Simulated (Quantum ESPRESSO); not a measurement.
# Dipole at the next field: puckered SnS, 1 layer

**Set-up.** Quantum ESPRESSO 7.5, PBE, GBRV ultrasoft; sawtooth field along the normal with dipole correction, ions clamped, threshold 1e-9 Ry; cell area 17.628 Å².

| field (V/Å) | dipole (e Å a cell) |
| --- | --- |
| 0 | 0.00000 |
| 0.1 | 0.05213 |
| 0.2 | 0.10445 |

To predict: What is the dipole at 0.4 V/Å, and what electrostatic thickness 4πα/A follows from the rows?

**Worked estimate.** The slope is (0.10445 − (0.00000))/0.2 = 0.5222 e Å²/V, so 4πα/A = 180.95 × 0.5222/17.628 = 5.36 Å. Linear response gives p = 0.00000 + 0.5222 × (0.4) = 0.20890 e Å; a parabola through the three rows gives 0.20966.

What the calculation gave: p = 0.20913 e Å. The line misses by 0.1 % of the induced dipole and the parabola by 0.3 %. The response is linear over this range.

Caveats: Electrons alone respond; local and semilocal functionals tend to overscreen.

Measured cost of this study's runs, whether or not they are used above (Quantum ESPRESSO's pw.x, SCF, PBE, SnS, 4 atoms, k-mesh 8×8×1, cutoff 40 Ry): 4 runs, 54 to 66 s each, on 4 MPI ranks of Arm Neoverse V1, shared host.
